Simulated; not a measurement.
# Residual resistivity of an alloy: Mo(100) with 4 layers of random Mo-V, 2x2, part 2 of 2

How strongly does chemical disorder scatter in Mo(100) with 4 layers of random Mo-V, 2x2?

unnamed code; plane-wave DFT, PBE, PAW files; ballistic transport by layer matching (Landauer), zero bias; PAW set soft_1.

So far. Step 3 (With 8 alloy layers): Over the solved energies the transmission per spin lies between 5.23 and 5.44, out of 6.64 channels of the lead on average (up to 6.66).

## 4. With 12 alloy layers

In 12 layers a share of 0.125 of the sites is given to V at random. A fresh draw is used; the growth of the resistance with length is what counts.

System of this step: Mo(100) with 12 layers of random Mo-V, 2x2. The cell holds 88 atoms: 82 Mo and 6 V. Cell: a = 6.294 Å, b = 6.294 Å, c = 34.617 Å, α = 90.0°, β = 90.0°, γ = 90.0°. It derives from Mo. Regions: lead, 40 atoms (40 Mo); scattering region, 48 atoms (42 Mo and 6 V). The structure is stacked along c, and the current runs across the ab planes.

Contents of input.yaml:

```yaml
crystal:
  lattice:
    - [6.294, 0.0, 0.0]
    - [0.0, 6.294, 0.0]
    - [0.0, 0.0, 34.617]
  atoms:
    - { symbol: Mo, position: [0.0, 0.0, 0.0227272727] }
    - { symbol: Mo, position: [0.0, 0.5, 0.0227272727] }
    - { symbol: Mo, position: [0.5, 0.0, 0.0227272727] }
    - { symbol: Mo, position: [0.5, 0.5, 0.0227272727] }
    - { symbol: Mo, position: [0.25, 0.25, 0.0681818182] }
    - { symbol: Mo, position: [0.25, 0.75, 0.0681818182] }
    - { symbol: Mo, position: [0.75, 0.25, 0.0681818182] }
    - { symbol: Mo, position: [0.75, 0.75, 0.0681818182] }
    - { symbol: Mo, position: [0.0, 0.0, 0.1136363636] }
    - { symbol: Mo, position: [0.0, 0.5, 0.1136363636] }
    - { symbol: Mo, position: [0.5, 0.0, 0.1136363636] }
    - { symbol: Mo, position: [0.5, 0.5, 0.1136363636] }
    - { symbol: Mo, position: [0.25, 0.25, 0.1590909091] }
    - { symbol: Mo, position: [0.25, 0.75, 0.1590909091] }
    - { symbol: Mo, position: [0.75, 0.25, 0.1590909091] }
    - { symbol: Mo, position: [0.75, 0.75, 0.1590909091] }
    - { symbol: Mo, position: [0.0, 0.0, 0.2045454545] }
    - { symbol: Mo, position: [0.0, 0.5, 0.2045454545] }
    - { symbol: Mo, position: [0.5, 0.0, 0.2045454545] }
    - { symbol: Mo, position: [0.5, 0.5, 0.2045454545] }
    - { symbol: Mo, position: [0.25, 0.25, 0.25] }
    - { symbol: Mo, position: [0.25, 0.75, 0.25] }
    - { symbol: Mo, position: [0.75, 0.25, 0.25] }
    - { symbol: Mo, position: [0.75, 0.75, 0.25] }
    - { symbol: Mo, position: [0.0, 0.0, 0.2954545455] }
    - { symbol: Mo, position: [0.0, 0.5, 0.2954545455] }
    - { symbol: Mo, position: [0.5, 0.0, 0.2954545455] }
    - { symbol: Mo, position: [0.5, 0.5, 0.2954545455] }
    - { symbol: Mo, position: [0.25, 0.25, 0.3409090909] }
    - { symbol: Mo, position: [0.25, 0.75, 0.3409090909] }
    - { symbol: Mo, position: [0.75, 0.25, 0.3409090909] }
    - { symbol: Mo, position: [0.75, 0.75, 0.3409090909] }
    - { symbol: Mo, position: [0.0, 0.0, 0.3863636364] }
    - { symbol: V, position: [0.0, 0.5, 0.3863636364] }
    - { symbol: Mo, position: [0.5, 0.0, 0.3863636364] }
    - { symbol: Mo, position: [0.5, 0.5, 0.3863636364] }
    - { symbol: Mo, position: [0.25, 0.25, 0.4318181818] }
    - { symbol: Mo, position: [0.25, 0.75, 0.4318181818] }
    - { symbol: Mo, position: [0.75, 0.25, 0.4318181818] }
    - { symbol: V, position: [0.75, 0.75, 0.4318181818] }
    - { symbol: Mo, position: [0.0, 0.0, 0.4772727273] }
    - { symbol: Mo, position: [0.0, 0.5, 0.4772727273] }
    - { symbol: V, position: [0.5, 0.0, 0.4772727273] }
    - { symbol: Mo, position: [0.5, 0.5, 0.4772727273] }
    - { symbol: Mo, position: [0.25, 0.25, 0.5227272727] }
    - { symbol: V, position: [0.25, 0.75, 0.5227272727] }
    - { symbol: Mo, position: [0.75, 0.25, 0.5227272727] }
    - { symbol: Mo, position: [0.75, 0.75, 0.5227272727] }
    - { symbol: Mo, position: [0.0, 0.0, 0.5681818182] }
    - { symbol: Mo, position: [0.0, 0.5, 0.5681818182] }
    - { symbol: V, position: [0.5, 0.0, 0.5681818182] }
    - { symbol: Mo, position: [0.5, 0.5, 0.5681818182] }
    - { symbol: Mo, position: [0.25, 0.25, 0.6136363636] }
    - { symbol: Mo, position: [0.25, 0.75, 0.6136363636] }
    - { symbol: Mo, position: [0.75, 0.25, 0.6136363636] }
    - { symbol: Mo, position: [0.75, 0.75, 0.6136363636] }
    - { symbol: Mo, position: [0.0, 0.0, 0.6590909091] }
    - { symbol: V, position: [0.0, 0.5, 0.6590909091] }
    - { symbol: Mo, position: [0.5, 0.0, 0.6590909091] }
    - { symbol: Mo, position: [0.5, 0.5, 0.6590909091] }
    - { symbol: Mo, position: [0.25, 0.25, 0.7045454545] }
    - { symbol: Mo, position: [0.25, 0.75, 0.7045454545] }
    - { symbol: Mo, position: [0.75, 0.25, 0.7045454545] }
    - { symbol: Mo, position: [0.75, 0.75, 0.7045454545] }
    - { symbol: Mo, position: [0.0, 0.0, 0.75] }
    - { symbol: Mo, position: [0.0, 0.5, 0.75] }
    - { symbol: Mo, position: [0.5, 0.0, 0.75] }
    - { symbol: Mo, position: [0.5, 0.5, 0.75] }
    - { symbol: Mo, position: [0.25, 0.25, 0.7954545455] }
    - { symbol: Mo, position: [0.25, 0.75, 0.7954545455] }
    - { symbol: Mo, position: [0.75, 0.25, 0.7954545455] }
    - { symbol: Mo, position: [0.75, 0.75, 0.7954545455] }
    - { symbol: Mo, position: [0.0, 0.0, 0.8409090909] }
    - { symbol: Mo, position: [0.0, 0.5, 0.8409090909] }
    - { symbol: Mo, position: [0.5, 0.0, 0.8409090909] }
    - { symbol: Mo, position: [0.5, 0.5, 0.8409090909] }
    - { symbol: Mo, position: [0.25, 0.25, 0.8863636364] }
    - { symbol: Mo, position: [0.25, 0.75, 0.8863636364] }
    - { symbol: Mo, position: [0.75, 0.25, 0.8863636364] }
    - { symbol: Mo, position: [0.75, 0.75, 0.8863636364] }
    - { symbol: Mo, position: [0.0, 0.0, 0.9318181818] }
    - { symbol: Mo, position: [0.0, 0.5, 0.9318181818] }
    - { symbol: Mo, position: [0.5, 0.0, 0.9318181818] }
    - { symbol: Mo, position: [0.5, 0.5, 0.9318181818] }
    - { symbol: Mo, position: [0.25, 0.25, 0.9772727273] }
    - { symbol: Mo, position: [0.25, 0.75, 0.9772727273] }
    - { symbol: Mo, position: [0.75, 0.25, 0.9772727273] }
    - { symbol: Mo, position: [0.75, 0.75, 0.9772727273] }
kpoints:
  mp_grid: { grid: [4, 4, 1] }
hamiltonian:
  xc: pbe
  pseudopotentials: { kind: paw, paw: { folder: soft_1 } }
scf:
  occupations: { method: fermi_dirac, width: 0.1 }
output:
  transmission: { leads: [[0, 4]], kmesh: [8, 8], e_range: [-0.05, 0.05], de: 0.05 }
  write_potential: true
  write_density: true
  volumetric_format: npy
```

The run is started by

```bash
$ dft run input.yaml --threads 4 --pin off --max-ram 15360MiB --backend cpu --events-out ev --progress --plain --runs-dir out
```

Numbers of over 12 decimals in the logs are rounded to 6 here.

The log of the run:

```text
[...]
Crystal: 88 atoms, lattice volume = 1371.333 Å³
Basis set: ecut = 420 eV, 26839 PW (Γ)
Bands: 736, of which v1, the nominal top of the filled ones, is band 613 counted from 1 (612 counted from 0)
Symmetry: 1 space group operations
[...]
k-points: 10 of 16 (time reversal used)
[...]
SCF iter   1: F=—  HF=-424007.707835 eV  |F-HF|=—  |Δ(HF+E_count)|=         —  Δρ=2.39e-1  dr2=4.27e3  ethr=3.10e-3  ⟨swp⟩=4.1  Hψ=22419  notcnv=0  defer=1
[...]
SCF iter  11: F=-423873.470456 eV  HF=-423873.470456 eV  |F-HF|=9.66e-9  |Δ(HF+E_count)|=   2.91e-8  Δρ=6.40e-7  dr2=1.11e-8  ethr=8.16e-12  ⟨swp⟩=7.2  Hψ=18166  notcnv=0
SCF 1 converged in 11 iterations: F = -423873.470456 eV  dr2 = 1.11e-8
[...]
transmission: 228 of 2278 steps passed
transmission: 456 of 2278 steps passed
[...]
transmission: 2278 of 2278 steps passed
SCF converged after 11 iterations
Free energy (F): -423873.470456 eV
[...]
Internal energy: -423871.362740 eV  (E = F + TS)
E sigma→0 (E₀):  -423872.416598 eV
Entropy (-TS):   -2.107716 eV (-23.951 meV/atom)
Fermi energy:    20.623333 eV
[...]
--- Band table (eV; the first three rows and the last of 10) ---
  k-point 0: bands = [... 609 lower, 20.6341, 20.6456, 20.6530, 20.6578, 20.6589, 20.6766, 20.6804, 20.6832, ... 119 higher]
  k-point 1: bands = [... 609 lower, 20.6206, 20.6250, 20.6304, 20.6355, 20.6390, 20.6590, 20.6640, 20.7013, ... 119 higher]
  k-point 2: bands = [... 609 lower, 20.4713, 20.4988, 20.5575, 20.6887, 20.7068, 20.7144, 20.7235, 20.7878, ... 119 higher]
  k-point 9: bands = [... 609 lower, 19.5844, 19.6220, 19.6675, 19.9985, 20.0030, 20.1370, 20.1405, 21.0381, ... 119 higher]
--- Transmission ---
  basis      : 349 plane waves across, 67 finite elements along
  points     : 34, standing for a mesh of 8 x 8
[...]
channels       : 6.593750e0 a spin
[...]
slowest decay  : 0.0451 /Å at (0.3750, 0.5000)
  junction   : crystal 0 to crystal 0, 0.88 to 33.92 Å
    transmission   : 4.820237e0 a spin
[...]
```

It took 30 min on 4 threads of Arm Neoverse V1, shared host; peak memory 8.2 GiB.

This step gave:

* free energy: -423873.4705 eV
* energy at zero smearing: -423872.4166 eV
* Fermi energy: 20.62 eV
* transmission per spin nearest the Fermi level: 4.820
* step of the lead's potential: 1 meV

Per spin. Transmission, zone mean against energy, zero at the Fermi level:

```
energy (eV)  transmission, zone mean
    -0.0500                     4.81
     0.0000                     4.82
     0.0500                     4.92
```

Over the solved energies the transmission per spin lies between 4.81 and 4.92, out of 6.64 channels of the lead on average (up to 6.78).

## 5. Resistance against length

This step: plane-wave DFT, PBE, PAW files; ballistic transport by layer matching (Landauer), zero bias; residual resistivity from the slope of the area resistance, atoms on the host's lattice; PAW set soft_1.

This step gave:

* resistivity: 15.62 µΩ cm
* intercept: -0.01041 fΩ m²
* scatter about the fit: 0.001777 fΩ m²

Resistance, by row:

```
run  length (Å)      T  channels N  RA (fΩ m²)
 n4       6.294  6.065        6.76     0.08668
 n8       12.59   5.33       6.635      0.1888
n12       18.88  4.851       6.635      0.2834
```

Table of area resistance by length of the alloy:

```
length of the alloy (Å)  area resistance (fΩ m²)
                   6.29                   0.0867
                  12.59                    0.189
                  18.88                    0.283
```

The area resistance goes from 0.087 to 0.28 fΩ m² between 6.3 and 18.9 Å, a slope of 16 µΩ cm.

By hand from the end points: (0.2834 − 0.08668) fΩ m² / (18.88 − 6.29) Å = 16 µΩ cm, since 1 fΩ m² per Å is 1000 µΩ cm.

## 6. Outcome

| Quantity | Value |
| --- | --- |
| resistivity from the slope | 15.6 µΩ cm |
| area resistance over 6.29 Å | 0.0867 fΩ m² |
| area resistance over 12.6 Å | 0.189 fΩ m² |
| area resistance over 18.9 Å | 0.283 fΩ m² |

The slope gives 16 µΩ cm. The points scatter by 0.0018 fΩ m² about the line, with one random draw a length in a 2x2 cell, so the slope is a rough value. The lead's own channel count moves between the runs (6.76, 6.64 and 6.64), which shifts RA and the slope too. Read with a model of isotropic scattering on a spherical Fermi surface and the lead's 1.3×10¹⁵ S/m², this slope means a mean free path near 39 Å; over these lengths the model's slope is 1.08 times its bulk resistivity, which would be 14 µΩ cm. The draw over the shortest length came out nearly ordered, with 32 symmetry operations, so that point is a poor sample of a random alloy. The atoms sit on the host's lattice, so scattering by size misfit is left out.

[Logs are printed without paths, hosts, clocks, repeated set-up lines and the standing remarks that a program may print on its own settings, such as how far it seeks lower states.]

[Hosts, paths, dates, database ids (printed as entryN), source tags and the programs' standing remarks are cut or masked in the printed files.]
